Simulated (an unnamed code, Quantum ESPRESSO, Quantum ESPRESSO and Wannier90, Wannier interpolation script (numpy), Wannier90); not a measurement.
# 1T NiTe2 monolayer: intrinsic spin Hall effect

Aim: the intrinsic spin Hall conductivity of 1T NiTe2 monolayer and its change with filling.

Calculated with Quantum ESPRESSO and Wannier90; PBE, plane waves, spinors with spin–orbit coupling; Wannier interpolation.

### Step 1. The structure

The cell holds 3 atoms: 1 Ni and 2 Te. Its edges and angles: a = 3.595 Å, b = 3.595 Å, c = 16.020 Å, α = 90.0°, β = 90.0°, γ = 120.0°. own sheet built from covalent radii, 13 A of vacuum; start for a relaxation. Vacuum lies along c.

 

### Step 2. Coarse relaxation

The built sheet is only a guess, so atoms and in-plane cell are relaxed first, cheaply: no spin–orbit coupling and a coarse mesh. The height of the cell is held.

input.yaml

```yaml
crystal:
  lattice:
    - [3.59464, 0.0, 0.0]
    - [-1.79732, 3.11305, 0.0]
    - [0.0, 0.0, 16.02]
  atoms:
    - { symbol: Ni, position: [0.0, 0.0, 0.5] }
    - { symbol: Te, position: [0.33333333, 0.66666667, 0.59436716] }
    - { symbol: Te, position: [0.66666667, 0.33333333, 0.40563284] }
kpoints:
  mp_grid: { grid: [6, 6, 1] }
scf:
  occupations: { method: fermi_dirac, width: 0.05 }
  max_iter: 100
  lower_state_search: "off"
hamiltonian:
  xc: pbe
  pseudopotentials: { kind: paw, paw: { folder: soft_1 } }
relax:
  adjacent_minimum: "off"
  f_tol: 0.05
  max_steps: 40
  cell: { fix: [c, alpha, beta] }
```

Launch:

```console
dft run input.yaml --threads 4 --pin off --max-ram 10240MiB --backend cpu --events-out ev --progress --plain --runs-dir out
```

Numbers of over 12 decimals in the logs are rounded to 6 here.

Log:

```text
Engine: dft, x86_64-unknown-linux-gnu
Pseudopotentials: kind: paw
Pseudopotential: Ni, paw, valence charge 18, recommended cutoff 420 eV (normal), soft_1/Ni.paw
Pseudopotential: Te, paw, valence charge 16, recommended cutoff 420 eV (normal), soft_1/Te.paw
Functional definition: PBE
  parameter kappa = 0.804
  parameter beta = 0.066725
  exchange = pbe_x(kappa = kappa, mu = beta*pi^2/3)
[...]
F+E_penalty+E_count = -19800.24560412 eV   max|allowed force component| = 1.687e-2 eV/Å   (the final SCF, on the basis selected at the relaxed cell)
  cell:  # Å, volume = 200.4454 Å³
    - [3.801031, 0.0, 0]
    - [-1.900516, 3.291790, 0]
    - [0, 0, 16.02]
  atoms:
    - { symbol: Ni, position: [0, 0, 0.5] }
    - { symbol: Te, position: [0.333333, 0.666667, 0.584346] }
    - { symbol: Te, position: [0.666667, 0.333333, 0.415654] }
[key lines of the parts left out:]
SCF converged after 9 iterations
Free energy (F): -19800.245604 eV
Fermi energy:    1.380534 eV
P = ⅓ Tr σ = 0.0156 GPa (0.156 kbar)
```

Wall time 11 s (4 threads of Intel Xeon Platinum 8259CL at 2.50GHz (Skylake/Cascade Lake), shared host); peak memory 0.55 GiB.

Step by step:

```csv
step,energy less that of the first step (eV),largest force component (eV/Å),pressure (GPa),volume (Å³)
1,0.0000,0.0089,0.65,179.27
2,-0.0275,0.0889,0.11,188.29
3,-0.0809,0.0635,0.26,198.14
4,-0.0757,0.0909,-0.10,204.25
5,-0.0817,0.0880,-0.18,200.57
6,-0.0825,0.0181,0.00,200.45
7*,-0.0852,0.0169,0.02,200.45
```

Relaxation steps marked * repeat the geometry before them on a plane-wave basis chosen anew for their cell, so energy and pressure can jump there. Relaxation step 4 was tried and not accepted.

Forces are held to the 12 operations that the run works with; a distortion that breaks them can't arise in this run.

```
cell as run  before  after  change
      a (Å)   3.595  3.801  +5.7 %
      b (Å)   3.595  3.801  +5.7 %
```

The atoms that moved most (Å, along periodic axes as changes of fractional coordinates times the final cell, across vacuum about the mean position):

```
atom     dx     dy      dz  length
 Te2  0.000  0.000  -0.161   0.161
 Te3  0.000  0.000   0.161   0.161
```

Final coordinates:

```xyz
3
Lattice="3.8010 0.0000 0.0000 -1.9005 3.2918 0.0000 0.0000 0.0000 16.0200" Properties=species:S:1:pos:R:3
Ni    0.0000    0.0000    8.0100
Te    0.0000    2.1945    9.3612
Te    1.9005    1.0973    6.6588
```

### Step 3. Relaxation

A finer mesh and a tighter force limit finish the relaxation; a new start also renews the basis for the changed cell.

input.yaml, the sections that differ from step 2:

```yaml
crystal:
  lattice:
    - [3.8010314702, 0.0, 0.0]
    - [-1.9005157351, 3.2917898138, 0.0]
    - [0.0, 0.0, 16.02]
  atoms:
    - { symbol: Ni, position: [0.0, 0.0, 0.5] }
    - { symbol: Te, position: [0.3333333333, 0.6666666667, 0.5843464407] }
    - { symbol: Te, position: [0.6666666667, 0.3333333333, 0.4156535593] }
kpoints:
  mp_grid: { grid: [7, 7, 1] }
relax:
  adjacent_minimum: "off"
  f_tol: 0.01
  max_steps: 60
  cell: { fix: [c, alpha, beta] }
# scf, hamiltonian: as in step 2
```

Log:

```text
[...]
Crystal: 3 atoms, lattice volume = 200.445 Å³
Basis set: ecut = 420 eV, 3929 PW (Γ), exchange–correlation on 54×54×216 points (8 copies of the dense FFT grid, shifted against one another)
Bands: 30, of which v1, the nominal top of the filled ones, is band 25 counted from 1 (24 counted from 0)
Symmetry: 12 space group operations
[...]
k-points: 8 of 49
[...]
-0.000000      -0.000000      -0.000484
  P = ⅓ Tr σ = 0.0011 GPa (0.011 kbar)
--- Relaxed structure (3 steps of the walk, 2 accepted, 1 SCFs on fresh bases) ---
[...]
cell:  # Å, volume = 200.6098 Å³
    - [3.802590, 0.0, 0]
    - [-1.901295, 3.293140, 0]
    - [0, 0, 16.02]
  atoms:
    - { symbol: Ni, position: [0, 0, 0.5] }
    - { symbol: Te, position: [0.333333, 0.666667, 0.584120] }
    - { symbol: Te, position: [0.666667, 0.333333, 0.415880] }
[key lines of the parts left out:]
SCF converged after 7 iterations
Free energy (F): -19800.287367 eV
Fermi energy:    1.271537 eV
```

Wall time 5.5 s (4 threads); peak memory 0.56 GiB.

Little changed from the start: no atom moved by 0.005 Å and no cell edge by 0.1 %.

The relaxations use PAW potentials, the runs below norm-conserving ones.

### Step 4. SCF on spinors

A spin Hall current needs spin–orbit coupling here, so the states are spinors from the start. The run fixes the density and the energy scale for the windows of the Wannier step.

scf.in

```
&control
  calculation = 'scf', prefix = 'w', outdir = './tmp', pseudo_dir = './pseudo'
/
&system
  ibrav = 0, nat = 3, ntyp = 2
  ecutwfc = 83
  occupations = 'smearing', smearing = 'fd', degauss = 0.003675
  nbnd = 59
  noncolin = .true., lspinorb = .true.
/
&electrons
  conv_thr = 1e-09, mixing_beta = 0.4, mixing_mode = 'plain', electron_maxstep = 100
/
CELL_PARAMETERS angstrom
 3.80259008 0.00000000 0.00000000
 -1.90129504 3.29313961 0.00000000
 0.00000000 0.00000000 16.02000000
ATOMIC_SPECIES
 Ni 1.0 Ni.upf
 Te 1.0 Te.upf
ATOMIC_POSITIONS crystal
 Ni 0.00000000 0.00000000 0.50000000
 Te 0.33333333 0.66666667 0.58411978
 Te 0.66666667 0.33333333 0.41588022
K_POINTS automatic
 6 6 1 0 0 0
```

Launch:

```console
OMP_NUM_THREADS=1 mpirun -n 4 pw.x -nk 4 -in scf.in > scf.out
```

Log:

```text
[excerpt: banner, timings and solver notes left out]
Program PWSCF v.7.5 starts
     bravais-lattice index     =            0
     lattice parameter (alat)  =       7.1859  a.u.
     unit-cell volume          =    1353.7821 (a.u.)^3
     number of atoms/cell      =            3
     number of atomic types    =            2
     number of electrons       =        50.00
     number of Kohn-Sham states=           59
     kinetic-energy cutoff     =      83.0000  Ry
     charge density cutoff     =     332.0000  Ry
     scf convergence threshold =      1.0E-09
     mixing beta               =       0.4000
     number of iterations used =            8  plain     mixing
     Exchange-correlation= PBE
                           (   1   4   3   4   0   0   0)
     Non magnetic calculation with spin-orbit
     celldm(1)=   7.185854  celldm(2)=   0.000000  celldm(3)=   0.000000
     celldm(4)=   0.000000  celldm(5)=   0.000000  celldm(6)=   0.000000
     crystal axes: (cart. coord. in units of alat)
               a(1) = (   1.000000   0.000000   0.000000 )
               a(2) = (  -0.500000   0.866025   0.000000 )
               a(3) = (   0.000000   0.000000   4.212918 )
     reciprocal axes: (cart. coord. in units 2 pi/alat)
               b(1) = (  1.000000  0.577350 -0.000000 )
               b(2) = (  0.000000  1.154701  0.000000 )
               b(3) = (  0.000000 -0.000000  0.237365 )
     PseudoPot. # 1 for Ni read from file:
     ./pseudo/Ni.upf
     Pseudo is Norm-conserving + core correction, Zval = 18.0
     Generated using ONCVPSP code by D. R. Hamann
     PseudoPot. # 2 for Te read from file:
     ./pseudo/Te.upf
     Pseudo is Norm-conserving + core correction, Zval = 16.0
     Generated using ONCVPSP code by D. R. Hamann
     atomic species   valence    mass     pseudopotential
     Ni               18.00     1.00000     Ni( 1.00)
     Te               16.00     1.00000     Te( 1.00)
     12 Sym. Ops., with inversion, found
   Cartesian axes
     site n.     atom                  positions (alat units)
         1        Ni     tau(   1) = (   0.0000000   0.0000000   2.1064590  )
         2        Te     tau(   2) = (  -0.0000000   0.5773503   2.4608487  )
         3        Te     tau(   3) = (   0.5000000   0.2886751   1.7520692  )
     number of k points=     7  Fermi-Dirac smearing, width (Ry)=  0.0037
                       cart. coord. in units 2pi/alat
        k(    1) = (   0.0000000   0.0000000   0.0000000), wk =   0.0277778
[... cut ...]
    -3.1901  -3.1901  -2.8982  -2.8982  -2.2051  -2.2051  -2.0676  -2.0676
    -1.5110  -1.5110  -0.7526  -0.7526  -0.2006  -0.2006  -0.1045  -0.1045
     0.8487   0.8487   1.6804   1.6804   2.2103   2.2103   6.1586   6.1588
     6.1869   6.1870   6.6787
          k = 0.1667 0.4811 0.0000 ( 17284 PWs)   bands (ev):
  -102.4182-102.4182 -64.2742 -64.2742 -62.0790 -62.0790 -62.0754 -62.0754
   -36.6218 -36.6218 -36.6214 -36.6214 -36.6037 -36.6037 -36.6021 -36.6021
   -35.1609 -35.1609 -35.1598 -35.1598 -35.1486 -35.1486 -35.1457 -35.1457
   -35.1348 -35.1348 -35.1326 -35.1326 -10.1412 -10.1412  -9.4337  -9.4337
    -4.1712  -4.1712  -3.2697  -3.2697  -2.4057  -2.4057  -1.8805  -1.8805
    -1.6598  -1.6598  -0.9031  -0.9031  -0.7434  -0.7434  -0.4704  -0.4704
    -0.0128  -0.0128   1.5988   1.5988   2.2512   2.2512   5.6404   5.6404
     6.8606   6.8606   7.4038
          k = 0.3333 0.5774 0.0000 ( 17226 PWs)   bands (ev):
  -102.4182-102.4182 -64.2741 -64.2741 -62.0789 -62.0789 -62.0753 -62.0753
   -36.6214 -36.6214 -36.6212 -36.6212 -36.6029 -36.6029 -36.6027 -36.6027
   -35.1597 -35.1597 -35.1597 -35.1597 -35.1484 -35.1484 -35.1463 -35.1463
   -35.1345 -35.1345 -35.1324 -35.1324  -9.5925  -9.5925  -9.5900  -9.5900
    -4.1081  -4.1081  -3.4235  -3.4235  -3.1576  -3.1576  -1.6924  -1.6924
    -1.5476  -1.5476  -1.3923  -1.3923  -0.8505  -0.8505  -0.3312  -0.3312
    -0.2635  -0.2635   1.6240   1.6240   1.7498   1.7498   5.8590   5.8590
     7.7496   7.7568   7.7569
     the Fermi energy is     1.4957 ev
!    total energy              =    -754.80294213 Ry
     estimated scf accuracy    <          6.9E-10 Ry
     smearing contrib. (-TS)   =      -0.00135997 Ry
     internal energy E=F+TS    =    -754.80158216 Ry
     The total energy is F=E-TS. E is the sum of the following terms:
     one-electron contribution =   -2364.78893422 Ry
     hartree contribution      =    1184.59966484 Ry
     xc contribution           =    -141.28877674 Ry
     ewald contribution        =     566.67646396 Ry
     convergence has been achieved in  12 iterations
     XML data file, charge density, pseudopotentials, collected wavefunctions
     Called by init_run:
     Called by electrons:
     Called by c_bands:
     Called by *egterg:
     Called by h_psi:
     General routines
     Parallel routines
=------------------------------------------------------------------------------=
   JOB DONE.
=------------------------------------------------------------------------------=
=------------------------------------------------------------------------------=
   JOB DONE.
=------------------------------------------------------------------------------=
```

Hardware: 4 MPI ranks.

Read from the output:

* Fermi energy: 1.496 eV

The run, held to time reversal, converged; its Fermi energy lies at 1.50 eV on this program's zero.

### Step 5. States along a path

A path that lies mostly off the mesh serves as the test of the interpolation.

bands.in

```
&control
  calculation = 'bands', prefix = 'w', outdir = './tmp', pseudo_dir = './pseudo', verbosity = 'low'
/
&system
  ibrav = 0, nat = 3, ntyp = 2
  ecutwfc = 83
  occupations = 'smearing', smearing = 'fd', degauss = 0.003675
  nbnd = 59
  noncolin = .true., lspinorb = .true.
/
&electrons
  conv_thr = 1e-09, mixing_beta = 0.4, mixing_mode = 'plain', electron_maxstep = 100, diago_full_acc = .true.
/
CELL_PARAMETERS angstrom
 3.80259008 0.00000000 0.00000000
 -1.90129504 3.29313961 0.00000000
 0.00000000 0.00000000 16.02000000
ATOMIC_SPECIES
 Ni 1.0 Ni.upf
 Te 1.0 Te.upf
ATOMIC_POSITIONS crystal
 Ni 0.00000000 0.00000000 0.50000000
 Te 0.33333333 0.66666667 0.58411978
 Te 0.66666667 0.33333333 0.41588022
K_POINTS crystal_b
4
 0.00000000 0.00000000 0.00000000 10
 0.50000000 -0.00000000 0.00000000 10
 0.33333333 0.33333333 0.00000000 10
 0.00000000 0.00000000 0.00000000 10
```

Launch:

```console
OMP_NUM_THREADS=1 mpirun -n 4 pw.x -nk 4 -in bands.in > bands.out
```

Log:

```text
[excerpt: banner, timings and solver notes left out]
[banner, memory and clock lines left out]
     bravais-lattice index     =            0
     lattice parameter (alat)  =       7.1859  a.u.
     unit-cell volume          =    1353.7821 (a.u.)^3
     number of atoms/cell      =            3
     number of atomic types    =            2
     number of electrons       =        50.00
     number of Kohn-Sham states=           59
     kinetic-energy cutoff     =      83.0000  Ry
     charge density cutoff     =     332.0000  Ry
     Exchange-correlation= PBE
[...]
-36.6254 -36.6254 -36.6230 -36.6230 -36.6068 -36.6068 -36.6005 -36.6005
   -35.1648 -35.1648 -35.1645 -35.1645 -35.1507 -35.1507 -35.1405 -35.1405
   -35.1397 -35.1397 -35.1343 -35.1343 -11.9142 -11.9142  -9.8978  -9.8978
    -3.4337  -3.4337  -2.3069  -2.3069  -2.2139  -2.2139  -0.9998  -0.9998
    -0.9699  -0.9699  -0.3314  -0.3314   0.4279   0.4279   1.5287   1.5287
     2.0616   2.0616   2.6318   2.6318   3.1226   3.1226   5.0791   5.0791
     5.5231   5.5231   6.1351
     XML data file, pseudopotentials, collected wavefunctions
```

Hardware: 4 MPI ranks.

### Step 6. Non-self-consistent run

This interface needs every point of a uniform mesh, without symmetry, and many empty states for the outer window.

nscf.in

```
&control
  calculation = 'nscf', prefix = 'w', outdir = './tmp', pseudo_dir = './pseudo', verbosity = 'low'
/
&system
  ibrav = 0, nat = 3, ntyp = 2
  ecutwfc = 83
  occupations = 'smearing', smearing = 'fd', degauss = 0.003675
  nbnd = 122
  noncolin = .true., lspinorb = .true.
  nosym = .true., noinv = .true.
/
&electrons
  conv_thr = 1e-09, mixing_beta = 0.4, mixing_mode = 'plain', electron_maxstep = 100, diago_full_acc = .true.
/
CELL_PARAMETERS angstrom
 3.80259008 0.00000000 0.00000000
 -1.90129504 3.29313961 0.00000000
 0.00000000 0.00000000 16.02000000
ATOMIC_SPECIES
 Ni 1.0 Ni.upf
 Te 1.0 Te.upf
ATOMIC_POSITIONS crystal
 Ni 0.00000000 0.00000000 0.50000000
 Te 0.33333333 0.66666667 0.58411978
 Te 0.66666667 0.33333333 0.41588022
K_POINTS crystal
16
 0.0000000000 0.0000000000 0.0000000000 0.06250000
 0.0000000000 0.2500000000 0.0000000000 0.06250000
 0.0000000000 0.5000000000 0.0000000000 0.06250000
 ... (the rest of the uniform mesh)
```

Launch:

```console
OMP_NUM_THREADS=1 mpirun -n 4 pw.x -nk 4 -in nscf.in > nscf.out
```

Log:

```text
[excerpt: banner, timings and solver notes left out]
[banner, memory and clock lines left out]
     bravais-lattice index     =            0
     lattice parameter (alat)  =       7.1859  a.u.
     unit-cell volume          =    1353.7821 (a.u.)^3
     number of atoms/cell      =            3
     number of atomic types    =            2
     number of electrons       =        50.00
     number of Kohn-Sham states=          122
     kinetic-energy cutoff     =      83.0000  Ry
     charge density cutoff     =     332.0000  Ry
[...]
13.0285  13.0285  13.2346  13.2346  15.2111  15.2111  15.3853  15.3853
    15.5952  15.5952  15.9752  15.9752  16.3520  16.3520  16.6995  16.6995
    16.9832  16.9832  17.0453  17.0453  17.8168  17.8168  17.9843  17.9843
    18.6201  18.6201  18.7160  18.7160  19.3890  19.3890  19.5777  19.5777
    20.7212  20.7212
     the Fermi energy is     1.2995 ev
     (compare with:     1.4957 eV, computed in scf)
     XML data file, pseudopotentials, collected wavefunctions
```

### Step 7. The interface to Wannier90

Overlaps between neighbouring points give spreads and the position operator; the spin matrices serve the spin current.

pw2wan.in

```
&inputpp
  outdir = './tmp', prefix = 'w', seedname = 'w'
  write_mmn = .true., write_amn = .true., write_spn = .true., spn_formatted = .true.
/
```

Launch:

```console
OMP_NUM_THREADS=1 mpirun -n 4 pw2wannier90.x -in pw2wan.in > pw2wannier90.out
```

Log:

```text
[excerpt: banner, timings and solver notes left out]
[banner, memory and clock lines left out]
     Reading nscf_save data
     ./tmp/w.save/
     IMPORTANT: XC functional enforced from input :
     Exchange-correlation= PBE
                           (   1   4   3   4   0   0   0)
     Any further DFT definition will be discarded
     Please, verify this is what you really want
     Reading collected, re-writing distributed wavefunctions
      Spin CASE ( non-collinear )
  Wannier mode is: standalone
  -----------------
  *** Reading nnkp
  -----------------
[...]
0.000000    0.000000    2.106459  2  1  1    1.000000
[... cut ...]
  *** Compute  A projections
  Number of local k points =       16
  AMN calculated
  ---------------
  *** Compute  M
  ---------------
  Number of local k points =       16
  MMN calculated
  ------------------
  *** Compute  Spin
  ------------------
  Number of local k points =       16
  SPIN calculated
  *** Orbital terms are not computed
  *** SHC terms are not computed
  ----------------
  *** Write bands
  ----------------
  *** Plot info is not printed
  *** Parity info is not printed
  ------------
  *** Stop pp
  ------------
     Internal routines:
     Internal routines:
```

Hardware: 4 MPI ranks.

(Continued in part 2 of 3.)

[Logs and program files are shortened in this print: banners, set-up blocks, solver, clock and traceback lines can be left out without a mark of their own.]

[Logs are printed without paths, hosts, clocks, repeated set-up lines and the standing remarks that a program may print on its own settings, such as how far it seeks lower states.]

[Hosts, paths, dates, database ids (printed as entryN), source tags and the programs' standing remarks are cut or masked in the printed files.]

[Where a cell is said to come from a database of computed structures, the database is the Materials Project.]

[Lattice constants of own cells that a recipe calls measured were typed without a cited source.]
